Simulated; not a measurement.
## ScAlB4 (built on the sites of a database entry of ScB2), mode at q = (0, -0.5, -0.5) of 184.6i cm⁻¹, pattern of space group no. 20: energy from the parent against largest atomic shift, fitted and tested on a withheld row

System: ScAlB4 (built on the sites of a database entry of ScB2), mode at q = (0, -0.5, -0.5) of 184.6i cm⁻¹, pattern of space group no. 20, 2 Sc, 2 Al and 8 B in the cell. Cell as run: a = 4.235, b = 4.235, c = 5.989 Å, angles 90.0, 90.0, 90.0°, 12 atoms. From the study “What ScAlB4 (built on the sites of a database entry of ScB2) distorts into”.

Method: DFT LDA, scalar-relativistic, plane waves, PAW. Settings shared by all rows: cutoff 420 eV, Methfessel-Paxton occupations, smearing width 0.2 eV. Each path keeps the symmetry of its pattern, so a lower phase may lie along a pattern not tried. The volume moved by more than a tenth on the k mesh of the start, so the energy gain is rough. The starting cell was built on a prototype and not taken from a measurement, so the phase need not exist.

Computed values, one withheld:

| largest atomic shift (Å) | energy from the parent (meV/atom) |
| --- | --- |
| 0 | 0.0 |
| 0.04 | -1.0 |
| 0.08 | -3.8 |
| 0.14 | -10.8 |
| 0.22 | -22.6 |
| 0.32 | -33.1 |
| 0.45 | ? |
| 0.6 | 98.1 |

Q: Fit the rows given and predict the energy from the parent at largest atomic shift = 0.45 Å.

**Law.** Measured from the parent, where it is zero, the energy is expanded in even powers of the amplitude, as for a mode whose two signs are alike. In symbols, E = c2 u² + c4 u⁴ + c6 u⁶, with energy from the parent in meV/atom.

**Fit.** Least squares on 6 rows gives c2 = -603.881, c4 = 2863.89 and c6 = -1193.07.

| largest atomic shift (Å) | computed | fit | computed − fit |
| --- | --- | --- | --- |
| 0.04 | -1.0 | -0.96 | -0.04 |
| 0.08 | -3.8 | -3.75 | -0.05 |
| 0.14 | -10.8 | -10.74 | -0.06 |
| 0.22 | -22.6 | -22.65 | 0.05 |
| 0.32 | -33.1 | -33.09 | -0.01 |
| 0.6 | 98.1 | 98.10 | 0.00 |

The quadratic term is negative, so the parent is unstable along this mode; the fit's minimum lies at u = 0.337 Å, 33.4 meV/atom down.

**Prediction.** At largest atomic shift = 0.45 Å the law predicts -14.76 meV/atom. The computed value is -15.0 meV/atom, 0.24 below the prediction. The row lies between fitted rows, so this is an interpolation. The miss is 5.8 times the rms residual of the fit, 0.04.

Wall times in the study that this comes from, which may hold more runs than are used here (LDA, ScAlB4, cutoff 420 eV), all on 8 threads of Arm Neoverse N1, shared host:

| run | atoms | k-mesh | q-mesh | runs | wall time |
| --- | --- | --- | --- | --- | --- |
| SCF | 6 | 6×6×6 | – | 1 | 0.76 s |
| cell relaxation | 6 | 6×6×6 | – | 1 | 10 s |
| cell relaxation | 6 | 10×10×10 | – | 1 | 7.1 s |
| SCF | 6 | 10×10×10 | – | 1 | 1.5 s |
| cell relaxation | 6 | 12×12×12 | – | 1 | 9.9 s |
| DFPT phonons | 6 | 12×12×12 | – | 1 | 55 s |
| DFPT phonons | 6 | 12×12×12 | 4×4×4 | 1 | 20 min |
| SCF | 12 | 8×8×6 | – | 16 | 5.2 to 8.9 s each |
| cell relaxation | 12 | 8×8×6 | – | 1 | 5.6 min |

[Hosts, paths, dates, database ids (printed as entryN), source tags and the programs' standing remarks are cut or masked in the printed files.]
